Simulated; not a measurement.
# NaTaS3 (model cell, started as cubic perovskite with Ta in the octahedra): phonon inputs changed, part 2 of 2

Wanted: the effect of changed and faulty phonon settings on NaTaS3 (model cell, started as cubic perovskite with Ta in the octahedra).

DFT PBE, scalar-relativistic, plane waves, PAW; PAW set soft_1.

So far, highest frequency on the path or at a solved wavevector (cm⁻¹): step 3 (phonons on a q mesh) 493.

The structure was built from a prototype and need not be the compound's stable phase.

## 4. Test: fixed occupations

The change under test: fixed occupations. Fixed occupations suit insulators. Against the base run the input also has a cap on SCF iterations.

input.yaml reads:

```yaml
crystal:
  lattice:
    - [4.8341712185, 0.0, 0.0]
    - [0.0, 4.8341712185, 0.0]
    - [0.0, 0.0, 4.8341712185]
  atoms:
    - { symbol: Na, position: [0.0, 0.0, 0.0] }
    - { symbol: Ta, position: [0.5, 0.5, 0.5] }
    - { symbol: S, position: [0.5, 0.5, 0.0] }
    - { symbol: S, position: [0.5, 0.0, 0.5] }
    - { symbol: S, position: [0.0, 0.5, 0.5] }
kpoints:
  mp_grid: { grid: [8, 8, 8] }
hamiltonian:
  xc: pbe
  pseudopotentials: { kind: paw, paw: { folder: soft_1 } }
scf:
  occupations: { method: fixed }
  max_iter: 60
output:
  eigenvalues: true
phonons:
  method: dfpt
  qmesh: [2, 2, 2]
  temperatures: { t_max: 1000, t_step: 50 }
  qpath:
    path:
      - [[0.0, 0.0, 0.0], [0.0, 0.5, 0.0], [0.5, 0.5, 0.0], [0.0, 0.0, 0.0], [0.5, 0.5, 0.5], [0.0, 0.5, 0.0]]
      - [[0.5, 0.5, 0.5], [0.5, 0.5, 0.0]]
    npoints: 10
```

On the command line:

```sh
$ dft run input.yaml --threads 4 --pin off --max-ram 16384MiB --backend cpu --events-out ev --progress --plain --runs-dir out
```

Numbers of over 12 decimals in the logs are rounded to 6 here.

What it wrote:

```text
Engine: dft, aarch64-unknown-linux-gnu
Pseudopotentials: kind: paw
Pseudopotential: Na, paw, valence charge 9, recommended cutoff 420 eV (normal), soft_1/Na.paw
Pseudopotential: Ta, paw, valence charge 13, recommended cutoff 420 eV (normal), soft_1/Ta.paw
Pseudopotential: S, paw, valence charge 6, recommended cutoff 420 eV (normal), soft_1/S.paw
Functional definition: PBE
  parameter kappa = 0.804
  parameter beta = 0.066725
  exchange = pbe_x(kappa = kappa, mu = beta*pi^2/3)
  correlation = pbe_c(beta = beta)
Crystal: 5 atoms, lattice volume = 112.971 Å³
Basis set: ecut = 420 eV, 2205 PW (Γ), exchange–correlation on 72×72×72 points (8 copies of the dense FFT grid, shifted against one another)
Bands: 25, of which v1, the nominal top of the filled ones, is band 20 counted from 1 (19 counted from 0)
Symmetry: 48 space group operations
k-points: 35 of 512
Non-local potential: Na, projectors of the file, l = 0: 3, l = 1: 2, l = 2: 1
Non-local potential: Ta, projectors of the file, l = 0: 3, l = 1: 2, l = 2: 2, l = 3: 1
Non-local potential: S, projectors of the file, l = 0: 2, l = 1: 2, l = 2: 1
PAW form: soft (Blöchl's): semilocal exchange-correlation on the pseudo side does not see the compensation charge
PAW one-centre angular grid: Na, 110 points (default); XC on 64 Gauss nodes
PAW one-centre angular grid: Ta, 590 points (default); XC on 64 Gauss nodes
PAW one-centre angular grid: S, 110 points (default); XC on 64 Gauss nodes
Initial density: superposition of atomic densities (chi_scale 0.1, normalization cell, long waves kept (reshape's long-wave potential 0.00 eV rms))
Initial wavefunctions: pseudopotential atomic-orbital guess
Functional: x = pbe(κ = 0.804, μ = 0.219515), c = pbe(β = 0.066725)
SCF iter   1: F=—  HF=-14130.457500 eV  |F-HF|=—  |Δ(HF+E_count)|=         —  Δρ=3.79e-2  dr2=1.15e0  ethr=3.10e-3  ⟨swp⟩=5.0  Hψ=3696  notcnv=0  defer=71
preconditioner: auto → Resta (q_TF=auto, 2.295 Å⁻¹)  ε∞=5.8  [insulator: Δε(μ)=0.129 eV  Ē_g=7.827 eV  n_scr=26 (ndim 8)  ℏωp=17.1 eV  f_vac=0.000  ε∞_Penn≈5.8]
SCF iter   2: F=—  HF=-14130.115710 eV  |F-HF|=—  |Δ(HF+E_count)|=   3.42e-1  Δρ=1.72e-2  dr2=2.71e-1  ethr=2.89e-3  ⟨swp⟩=2.0  Hψ=1653  notcnv=0  defer=75
SCF iter   3: F=—  HF=-14130.071723 eV  |F-HF|=—  |Δ(HF+E_count)|=   4.40e-2  Δρ=6.35e-3  dr2=5.72e-2  ethr=6.77e-4  ⟨swp⟩=2.0  Hψ=1449  notcnv=0  defer=92
SCF iter   4: F=—  HF=-14130.070979 eV  |F-HF|=—  |Δ(HF+E_count)|=   7.45e-4  Δρ=1.73e-3  dr2=5.32e-3  ethr=1.43e-4  ⟨swp⟩=2.5  Hψ=1263  notcnv=0  defer=96
SCF iter   5: F=—  HF=-14130.073632 eV  |F-HF|=—  |Δ(HF+E_count)|=   2.65e-3  Δρ=7.05e-4  dr2=5.96e-4  ethr=1.33e-5  ⟨swp⟩=2.0  Hψ=1414  notcnv=0  defer=98
[...]
NSCF: frozen V_eff on 75 k-points
[...]
WARN: response: filled and empty bands overlap between k-points by at least 0.721680 eV. The response is that of the bands as a fill by count takes them. With its lowest levels filled, this crystal is a metal, whose carriers screen fields and displacements
DFPT response loops at Γ: preconditioner auto → none (the input reference at scf.mixing.eps_inf says where Resta's filter doesn't serve); β = 0.50; Broyden in place of MSR1
k-points: 196 of 1728 (irreducible under 8 space group operations, time reversal used)
[...]
eigensolver tolerance schedule calibrated: the retry pair's looser diagonalisation under-reported the residual by θ = 0.55 (0.14/decade); ethr = c·dr2/N_el runs at the constant in force after the calibration composes with the one it found (an armed cap, an earlier calibration), c = 5.2e-2
[...]
SCF 3 converged in 7 iterations: F = -14130.079993 eV  dr2 = 7.37e-12
NSCF: frozen V_eff on 196 k-points
NSCF: frozen V_eff on 196 k-points
[...]
response: filled and empty bands overlap between k-points by at least 0.712240 eV. The response is that of the bands as a fill by count takes them. With its lowest levels filled, this crystal is a metal, whose carriers screen fields and displacements
DFPT response loops at Γ: mixed as the last ones told, above
NSCF: frozen V_eff on 35 k-points
NSCF: frozen V_eff on 125 k-points
DFPT response loops at q = (0, 0, 0) (fractional): mixed as the last ones told, above
NSCF: frozen V_eff on 250 k-points
Step failed. What follows is not a result of the run: it is the report of the last solve that finished, which converged after 12 SCF iterations.
Free energy (F): -14130.074598 eV
Harris-Foulkes:  -14130.074598 eV  (|F-HF|=3.64e-12)
Internal energy: -14130.074598 eV  (E = F + TS)
E sigma→0 (E₀):  -14130.074598 eV
Fermi energy:    6.363701 eV
--- Per-component energies (eV) ---
  E_band       = -477.362209
  E_kinetic    = 820.132058
  E_local      = -2981.614957  (includes V_loc(G=0)·N_el)
  E_nonlocal   = 370.360564
  E_hartree    = 1036.107010
  E_xc         = -624.106167
  E_vxc        = -528.057351  (∫ρ·V_xc dr)
  E_paw        = -10423.286403  (= ΣΔE_a)
  E_vpaw       = -230.396636  (= ΣTr[D̂ρ^β])
  E_aug_tail   = 0.000102  (compensation charges beyond the density's cutoff)
  E_ewald      = -2327.666806
  E_smearing   = -0.000000  (= −TS)
  E_closure    = 0.000000  (closes the sum)
  Σ components = -14130.074598   (vs F -14130.074598, Δ=0.00e0)
--- Band table (eV; the first three rows and the last of 35) ---
  k-point 0: bands = [... 16 lower, 5.0287, 5.5660, 5.5660, 5.5660, 5.6420, 5.6420, 5.6420, 8.1122, ... 1 higher]
  k-point 1: bands = [... 16 lower, 4.9569, 5.0111, 5.3919, 5.3919, 5.6499, 6.4224, 6.4224, 8.1188, ... 1 higher]
  k-point 2: bands = [... 16 lower, 4.2368, 4.7940, 5.3873, 5.3873, 5.6690, 7.3731, 7.3731, 8.1328, ... 1 higher]
  k-point 34: bands = [... 16 lower, 1.6725, 6.3637, 6.3637, 6.3637, 8.9948, 8.9948, 8.9948, 9.0228, ... 1 higher]
End of that report.
Error: the response at this wavevector couples the highest filled band at k = (0, 0.375, 0) + q (solve channel 0), 6.148943 eV, to an empty band under it a wavevector away, 5.688277 eV, and its solver takes only pairs whose filled levels lie under their empty ones. Fill the bands by a smearing (scf.occupations.method), at a wavevector that carries the k mesh onto itself
```

Elapsed: 2.1 min, on 4 threads of Arm Neoverse V1, shared host; peak memory 2 GiB.

The run ended with an error after its SCF cycle had converged; no result of it is taken.

The fault put into the input: fixed occupations on a metal.

## 5. Test: shifted k mesh

The change under test: shifted k mesh. A shifted mesh samples other points and can lower the symmetry.

Edit input.yaml of step 4 so:

```diff
@@ -12,3 +12,3 @@
 kpoints:
-  mp_grid: { grid: [8, 8, 8] }
+  mp_grid: { grid: [8, 8, 8], shift: [0.5, 0.5, 0.5] }
 hamiltonian:
@@ -17,4 +17,3 @@
 scf:
-  occupations: { method: fixed }
-  max_iter: 60
+  occupations: { method: methfessel_paxton, width: 0.2 }
 output:
```

What it wrote:

```text
[...]
Crystal: 5 atoms, lattice volume = 112.971 Å³
Basis set: ecut = 420 eV, 2205 PW (Γ), exchange–correlation on 72×72×72 points (8 copies of the dense FFT grid, shifted against one another)
Bands: 25, of which v1, the nominal top of the filled ones, is band 20 counted from 1 (19 counted from 0)
Symmetry: 48 space group operations
k-points: 20 of 512
[...]
SCF iter   1: F=—  HF=-14130.494214 eV  |F-HF|=—  |Δ(HF+E_count)|=         —  Δρ=3.70e-2  dr2=1.04e0  ethr=3.10e-3  ⟨swp⟩=6.2  Hψ=2470  notcnv=0
[...]
SCF iter  12: F=-14130.119431 eV  HF=-14130.119431 eV  |F-HF|=5.46e-12  |Δ(HF+E_count)|=  1.02e-10  S|Δr|=    0.00e0  Δρ=1.01e-7  dr2=8.12e-12  ethr=1.00e-12  ⟨swp⟩=10.4  Hψ=2701  notcnv=0
[...]
SCF 1 converged in 12 iterations: F = -14130.119431 eV  dr2 = 8.12e-12
[...]
k-points: 35 of 512
[...]
SCF iter   8: F=-14130.130585 eV  HF=-14130.130585 eV  |F-HF|=3.64e-12  |Δ(HF+E_count)|=  9.28e-11  S|Δr|=    0.00e0  Δρ=3.75e-8  dr2=2.08e-12  ethr=1.00e-12  ⟨swp⟩=3.4  Hψ=2305  notcnv=0
SCF 2 converged in 8 iterations: F = -14130.130585 eV  dr2 = 2.08e-12
[...]
SCF converged after 12 iterations
[...]
Free energy (F): -14130.119431 eV
[...]
Internal energy: -14130.104889 eV  (E = F + TS)
E sigma→0 (E₀):  -14130.115795 eV
Entropy (-TS):   -0.014541 eV (-2.908 meV/atom)
Fermi energy:    6.197699 eV
[...]
--- Band table (eV; the first three rows and the last of 20) ---
  k-point 0: bands = [... 16 lower, 4.9840, 5.0321, 5.3609, 5.3609, 6.1585, 6.1657, 6.1657, 8.4857, ... 1 higher]
  k-point 1: bands = [... 16 lower, 4.6857, 4.9305, 4.9760, 5.2946, 6.1761, 6.9461, 6.9675, 8.4988, ... 1 higher]
  k-point 2: bands = [... 16 lower, 4.1882, 4.8158, 4.8740, 5.2919, 6.1945, 7.8541, 7.8611, 8.5155, ... 1 higher]
  k-point 19: bands = [... 16 lower, 1.7373, 6.2081, 6.2081, 6.2556, 8.8686, 8.9893, 8.9893, 9.1987, ... 1 higher]
[...]
ASR residual: 1.829e-4 → 0.000e0 eV/Å²; symmetrization residual: 4.240e-6 eV/Å²
  ASR residual per site (eV/Å²): 1.83e-4 3.09e-5 2.71e-5 2.71e-5 2.71e-5
[...]
--- Phonons (arbitrary-q DFPT): 4 irreducible q on the 2×2×2 mesh ---
[...]
interpolated dispersion: 62 rows × 15 modes
[...]
```

The job ended after 1.9 min (4 threads; peak memory 0.82 GiB).

Numbers from this step:

```yaml
sum_rule_residual_before_enforcement: 1.83e-4 eV/Å²
lowest_frequency_on_the_path: -245.8 cm⁻¹
highest_frequency_on_the_path_or_at_a_solved_wavevector: 490.6 cm⁻¹
highest_optical_mode_at_the_zone_centre_no_lo_to_term: 333.5 cm⁻¹
lowest_optical_zone_centre_mode: -38.21 cm⁻¹
lowest_mode_on_the_q_mesh_acoustic_modes_at_gamma_apart: -245.8 cm⁻¹
```

Frequencies (cm⁻¹) solved at each irreducible wavevector; negative means imaginary. Frequencies by wavevector, by row:

| q in reciprocal lattice units | star | mode 1 | mode 2 | mode 3 | mode 4 | mode 13 | mode 14 | mode 15 |
| --- | --- | --- | --- | --- | --- | --- | --- | --- |
| 0 0 0 | 1 | -38.2 | -38.2 | -38.2 | 0 | 333.5 | 333.5 | 333.5 |
| 0 0 -0.5 | 3 | -32.7 | -32.7 | -16 | -16 | 327.7 | 327.7 | 421.1 |
| 0 -0.5 -0.5 | 3 | -97 | -27.8 | -25.6 | -20.7 | 209.2 | 321.9 | 461.5 |
| -0.5 -0.5 -0.5 | 1 | -245.8 | -245.8 | -99.7 | -99.7 | 205.1 | 205.1 | 490.6 |

Patterns of degenerate modes are one choice out of their space. Modes at Γ, with each element's share of the kinetic energy (negative means imaginary):

| mode | frequency (cm⁻¹) | symmetry | Na % | Ta % | S % |
| --- | --- | --- | --- | --- | --- |
| 1 | -38.2 | T1u | 91 | 2 | 7 |
| 2 | -38.2 | T1u | 91 | 2 | 7 |
| 3 | -38.2 | T1u | 91 | 2 | 7 |
| 4 | 0.0 | acoustic | 8 | 60 | 32 |
| 5 | 0.0 | acoustic | 8 | 60 | 32 |
| 6 | 0.0 | acoustic | 8 | 60 | 32 |
| 7 | 37.5 | T1u | 2 | 36 | 63 |
| 8 | 37.5 | T1u | 2 | 36 | 63 |
| 9 | 37.5 | T1u | 2 | 36 | 63 |
| 10 | 91.2 | T2u | 0 | 0 | 100 |
| 11 | 91.2 | T2u | 0 | 0 | 100 |
| 12 | 91.2 | T2u | 0 | 0 | 100 |
| 13 | 333.5 | T1u | 0 | 2 | 98 |
| 14 | 333.5 | T1u | 0 | 2 | 98 |
| 15 | 333.5 | T1u | 0 | 2 | 98 |

With shifted k mesh the modes on the same q mesh, paired by rank, move by up to 102.8 cm⁻¹.

## 6. Results

| Quantity | Value |
| --- | --- |
| highest optical mode at the zone centre (no LO-TO term), base | 331 cm⁻¹ |
| lowest optical zone-centre mode, base | -41.3 cm⁻¹ |
| highest optical mode at the zone centre (no LO-TO term), shifted k mesh | 333 cm⁻¹ |
| lowest optical zone-centre mode, shifted k mesh | -38.2 cm⁻¹ |

In words: With fixed occupations the run ended with an error: fixed occupations on a metal. With shifted k mesh the modes on the same q mesh, paired by rank, move by up to 102.8 cm⁻¹. The base run itself has imaginary modes: it ran to its end, but the structure is not a minimum. With no gap, or one that is small against the smearing, the frequencies hang on the k mesh and the smearing, most of all near Kohn anomalies. A semilocal functional can close a gap that the real compound would have, so the metallic treatment may be an artefact of the level. Spin-orbit coupling is left out, which can matter for the heavy elements here. A phonon run warned that its eigensolver left some bands unconverged in a pass. The starting cell was built on a prototype and not taken from a measurement, so the phase need not exist. These are harmonic frequencies at zero temperature: anharmonic shifts, linewidths and thermal expansion are left out.

[Logs are printed without paths, hosts, clocks, repeated set-up lines and the standing remarks that a program may print on its own settings, such as how far it seeks lower states.]

[Hosts, paths, dates, database ids (printed as entryN), source tags and the programs' standing remarks are cut or masked in the printed files.]
